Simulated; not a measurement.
## One crystal, many levels of theory: TeMoS (2H monolayer)

What gap does each level of theory give for TeMoS (2H monolayer), and in what time?

Calculated with an electronic-structure code; density functionals, hybrids and G0W0, plane waves, PAW.

Most raw output is cut from this account.

### 1. Set-up

The cell holds 3 atoms: 1 Mo, 1 S and 1 Te. Cell: a = 3.293 Å, b = 3.293 Å, c = 29.900 Å, α = 90.0°, β = 90.0°, γ = 120.0°. Vacuum lies along c.

The structure was relaxed with LDA. The runs that relaxed it are not among those shown. Spin-orbit coupling is left out unless a step names it. The Coulomb interaction is cut off across the vacuum.

The logs state that the PAW files were generated under PBE.

### 2. LDA on the 6×6×1 mesh

Levels along a band path and on the mesh show where this functional puts the band edges.

This step: DFT, LDA, plane waves, PAW; PAW set soft_1.

File input.yaml:

```yaml
crystal:
  lattice:
    - [3.2925139257, 0.0, 0.0]
    - [-1.6462569628, 2.851400702, 0.0]
    - [0.0, 0.0, 29.9]
  atoms:
    - { symbol: Mo, position: [0.3333333333, 0.6666666667, 0.5071447089] }
    - { symbol: S, position: [0.6666666667, 0.3333333333, 0.5560503615] }
    - { symbol: Te, position: [0.6666666667, 0.3333333333, 0.4439496385] }
  periodic: [true, true, false]
kpoints:
  mp_grid: { grid: [6, 6, 1] }
  band_path:
    path:
      - [0, 0, 0]
      - [0.5, 0, 0]
      - [0.3333333333333, 0.3333333333333, 0]
      - [0, 0, 0]
    npoints: 10
hamiltonian:
  xc: lda
  pseudopotentials: { kind: paw, paw: { folder: soft_1 }, xc_functional: pbe }
scf:
  occupations: { method: fermi_dirac, width: 0.02 }
  n_extra_bands: 5
output:
  eigenvalues: true
  write_density: true
  write_potential: true
  elf: true
  volumetric_format: npy
```

On the command line:

```sh
> dft run input.yaml --threads 4 --pin off --max-ram 17510MiB --backend cpu --events-out ev --progress --plain --runs-dir out
```

Elapsed: 3.3 s, on 4 threads of Arm Neoverse V2, shared host; peak memory 0.51 GiB.

This step gave:

* filled bands: 18
* gap: 1.191 eV
* valence top at: k = (0.050, 0.000, 0.000)
* conduction bottom at: k = (0.200, 0.200, 0.000)
* least direct gap: 1.579 eV
* cell height: 29.9 Å
* thickness between outer atoms: 3.352 Å
* ionisation potential (top face): 6.135 eV
* electron affinity (top face): 4.944 eV

Over mesh and path the gap is 1.191 eV, from k = (0.050, 0.000, 0.000) to k = (0.200, 0.200, 0.000). The least direct gap found is 1.579 eV, at k = (0.333, 0.333, 0.000). On the 6×6×1 mesh alone the same run gives 1.223 eV, so that mesh misses an edge of LDA: 1.223 − 1.191 = +0.032 eV. The program's warnings for this run: xc potential rough in thin density.

### 3. LDA+SOC on the 6×6×1 mesh

This run has two-component orbitals with spin-orbit coupling.

This step: DFT, LDA with spin-orbit coupling, plane waves, PAW; PAW set soft_1.

File input.yaml:

```yaml
crystal:
  lattice:
    - [3.2925139257, 0.0, 0.0]
    - [-1.6462569628, 2.851400702, 0.0]
    - [0.0, 0.0, 29.9]
  atoms:
    - { symbol: Mo, position: [0.3333333333, 0.6666666667, 0.5071447089] }
    - { symbol: S, position: [0.6666666667, 0.3333333333, 0.5560503615] }
    - { symbol: Te, position: [0.6666666667, 0.3333333333, 0.4439496385] }
  periodic: [true, true, false]
kpoints:
  mp_grid: { grid: [6, 6, 1] }
  band_path:
    path:
      - [0.0, 0.0, 0.0]
      - [0.5, 0.0, 0.0]
      - [0.3333333333, 0.3333333333, 0.0]
      - [0.05, 0.0, 0.0]
      - [0.2, 0.2, 0.0]
    npoints: 1
hamiltonian:
  xc: lda
  pseudopotentials: { kind: paw_fr, paw: { folder: soft_1 }, xc_functional: pbe }
scf:
  occupations: { method: fermi_dirac, width: 0.02 }
  n_extra_bands: 10
magnetization:
  noncollinear: true
  spin_orbit: true
output:
  eigenvalues: true
```

It took 9.9 s on 4 threads; peak memory 1.2 GiB; 38 s of CPU time.

This step gave:

```yaml
gap: 1.165 eV
valence_top_at: k = (0.050, 0.000, 0.000)
conduction_bottom_at: k = (0.200, 0.200, 0.000)
least_direct_gap: 1.465 eV
cell_height: 29.9 Å
thickness_between_outer_atoms: 3.352 Å
ionisation_potential_top_face: 6.117 eV
electron_affinity_top_face: 4.951 eV
```

Over mesh and listed points the gap is 1.165 eV, from k = (0.050, 0.000, 0.000) to k = (0.200, 0.200, 0.000). The least direct gap found is 1.465 eV, at k = (0.333, 0.333, 0.000). On the 6×6×1 mesh alone the same run gives 1.199 eV, so that mesh misses an edge of LDA+SOC: 1.199 − 1.165 = +0.034 eV. LDA+SOC against LDA: 1.165 − 1.191 = −0.026 eV, with the same mesh, set of files (read in its fully relativistic form for the spin-orbit run) and cutoff, and both edges at the same k points. The spin-orbit run sees mesh and listed points alone, so its gap is an upper bound: the coupling can move an edge off these points, the more so as this crystal has no centre of inversion, and the change over the zone, its sign included where it is small, is not known.

### 4. HSE06 on the 6×6×1 mesh

HSE06 mixes in a quarter of exact exchange at short range.

This step: DFT, HSE06, plane waves, PAW; PAW set soft_1.

input.yaml, the sections that differ from step 3:

```yaml
hamiltonian:
  xc: hse06
  pseudopotentials: { kind: paw, paw: { folder: soft_1 } }
scf:
  occupations: { method: fixed }
  n_extra_bands: 5
output:
  eigenvalues: true
  write_density: true
  write_potential: true
  elf: true
  volumetric_format: npy
# crystal, kpoints: as in step 3
# magnetization: removed
```

It took 56 s on 4 threads; peak memory 3.8 GiB.

This step gave:

| Quantity | Value |
| --- | --- |
| gap | 1.708 eV |
| valence top at | Γ |
| conduction bottom at | k = (0.200, 0.200, 0.000) |
| least direct gap | 2.059 eV |
| ionisation potential (top face) | 6.378 eV |
| electron affinity (top face) | 4.670 eV |
| exact-exchange fraction | 0.25 |

Over mesh and listed points the gap is 1.708 eV, from k = Γ to k = (0.200, 0.200, 0.000). The least direct gap found is 2.059 eV, at k = (0.333, 0.333, 0.000). On the 6×6×1 mesh alone the same run gives 1.740 eV, so that mesh misses an edge of HSE06: 1.740 − 1.708 = +0.032 eV. HSE06 against LDA: 1.708 − 1.191 = +0.517 eV. Mesh, set of files and cutoff are the same, but the valence top lies at another k point, so this need not be the shift of one pair of states. The program's warnings for this run: metallic iterate; xc potential rough in thin density.

### 5. G0W0@LDA, 6×6×1 mesh, 414 empty bands, screening to 75 eV, PAW set soft_1 files

G0W0 replaces the xc potential by a self-energy built once from the orbitals of the start. Levels are corrected in the window of bands that the input names, at points of the mesh.

This step: G0W0 on LDA, plane waves, PAW; PAW set soft_1.

File input.yaml:

```yaml
crystal:
  lattice:
    - [3.2925139257, 0.0, 0.0]
    - [-1.6462569628, 2.851400702, 0.0]
    - [0.0, 0.0, 29.9]
  atoms:
    - { symbol: Mo, position: [0.3333333333, 0.6666666667, 0.5071447089] }
    - { symbol: S, position: [0.6666666667, 0.3333333333, 0.5560503615] }
    - { symbol: Te, position: [0.6666666667, 0.3333333333, 0.4439496385] }
  periodic: [true, true, false]
kpoints:
  mp_grid: { grid: [6, 6, 1] }
hamiltonian:
  xc: lda
  pseudopotentials: { kind: paw, paw: { folder: soft_1 }, xc_functional: pbe }
scf:
  occupations: { method: fixed }
  convergence: { dr2_threshold: 1.0e-10 }
gw:
  n_empty_bands: 414
  ecut_chi: 75.0
  qp_bands: [v2, c2]
  qp_kpoints: band_edges
  screening: { model: contour_deformation }
```

Wall time 2.6 min (4 threads); peak memory 3.7 GiB; 9.9 min of CPU time.

This step gave:

* bands summed: 432
* plane waves in the screening matrix: 421
* G0W0 gap over the corrected points: 1.904 eV
* k of the valence top: 0, 0, 0
* k of the conduction bottom: 0.1667, 0.1667, 0
* starting gap on the mesh: 1.223 eV
* Z at the valence top: 0.7080
* Z at the conduction bottom: 0.7226
* least direct G0W0 gap over the corrected points: 2.193 eV

Over all 7 irreducible mesh points the G0W0 gap is 1.904 eV, from k = Γ to k = (0.167, 0.167, 0.000). The LDA gap of this run on the mesh is 1.223 eV. Other states bound it: the two that bound the G0W0 gap lie 1.229 eV apart in LDA, so state for state the correction is 1.904 − 1.229 = +0.675 eV, while gap against gap it is 1.904 − 1.223 = +0.681 eV.

### 6. Gap and time by level

Each gap is the least one over the points named; times are wall times on shared hosts, not benchmarks. A G0W0 time includes the run's own self-consistent start. Runs with listed points see these and the mesh alone, so an edge that moves elsewhere is missed. Rows marked * are further runs, not shown as steps, whose inputs differ from the G0W0 step on the same start in the columns given; solver thresholds can differ too.

```
    level   mesh       files, cutoff  bands summed, screening                         points  gap (eV)            valence top      conduction bottom  least direct gap (eV)     time
      LDA  6×6×1  soft_1 PAW, 420 eV                        -                  mesh and path     1.191  (0.050, 0.000, 0.000)  (0.200, 0.200, 0.000)                  1.579    3.3 s
  LDA+SOC  6×6×1  soft_1 PAW, 420 eV                        -         mesh and listed points     1.165  (0.050, 0.000, 0.000)  (0.200, 0.200, 0.000)                  1.465    9.9 s
    HSE06  6×6×1  soft_1 PAW, 420 eV                        -         mesh and listed points     1.708                      Γ  (0.200, 0.200, 0.000)                  2.059     56 s
G0W0@LDA*  6×6×1  soft_1 PAW, 420 eV               185, 41 eV  all 7 irreducible mesh points     1.894                      Γ  (0.167, 0.167, 0.000)                  2.189     33 s
 G0W0@LDA  6×6×1  soft_1 PAW, 420 eV               432, 75 eV  all 7 irreducible mesh points     1.904                      Γ  (0.167, 0.167, 0.000)                  2.193  2.6 min
```

### 7. Outcome

* LDA, over mesh and path: 1.191 eV
* LDA+SOC, over mesh and listed points: 1.165 eV
* HSE06, over mesh and listed points: 1.708 eV
* G0W0@LDA (432 bands, 6×6×1), over all 7 irreducible mesh points: 1.904 eV
* known limits: finite bands, screening cutoff and k mesh; no spin-orbit coupling in G0W0

What this shows: The rows run from 1.165 eV (LDA+SOC) to 1.904 eV (G0W0@LDA (432 bands, 6×6×1)). They differ in bands and screening cutoff of G0W0 and the points over which the gap was sought as well as in level, so only pairs that share these are like for like. LDA+SOC against LDA: 1.165 − 1.191 = −0.026 eV, with the same mesh, set of files (read in its fully relativistic form for the spin-orbit run) and cutoff, and both edges at the same k points. The spin-orbit run sees mesh and listed points alone, so its gap is an upper bound: the coupling can move an edge off these points, the more so as this crystal has no centre of inversion, and the change over the zone, its sign included where it is small, is not known. G0W0@LDA (432 bands, 6×6×1) moves the gap of its own start on the mesh by 1.904 − 1.223 = +0.681 eV, with other states at the edges (they lie 1.229 eV apart at the start). Over mesh and path, LDA puts the valence top at k = (0.050, 0.000, 0.000) and conduction bottom at k = (0.200, 0.200, 0.000), where no G0W0 correction was computed. The G0W0 gap over the whole zone is therefore not known from this run; at its settings it can only be equal to or under the 1.904 eV found, and no correction is carried over from another point. For the start itself the gap is 1.191 eV over mesh and path and 1.223 eV on the mesh of the G0W0 run. What spin-orbit coupling does to the G0W0 levels was not computed, so no sum with the G0W0 gap is formed. For G0W0@LDA: from 185 bands and 41 eV to 432 bands and 75 eV the gap moves by 1.904 − 1.894 = +0.010 eV; bands and screening cutoff rise together, so their parts are not told apart. Two runs can't test a law of convergence, so the limit is not known. The G0W0 runs are scalar-relativistic. No pair of G0W0 runs that differ in the mesh alone is shown (6×6×1 is a supercell whose nearest images lie 20 Å apart), so the error from the mesh is not known here. G0W0 is shown with one set of atomic data (soft_1 PAW), so the error from the files is not known here.

[Paths, hosts, dates, memory and timing lines, banners, echoed tables and standing remarks are left out of the program output.]

[Logs are printed without paths, hosts, clocks, repeated set-up lines and the standing remarks that a program may print on its own settings, such as how far it seeks lower states.]

[Runs of the session that timed out or met a known fault of the program may be left out.]

[Cells called generated may have been cut or substituted from an entry of the Crystallography Open Database or the Materials Project.]

[Hosts, paths, dates, database ids (printed as entryN), source tags and the programs' standing remarks are cut or masked in the printed files.]
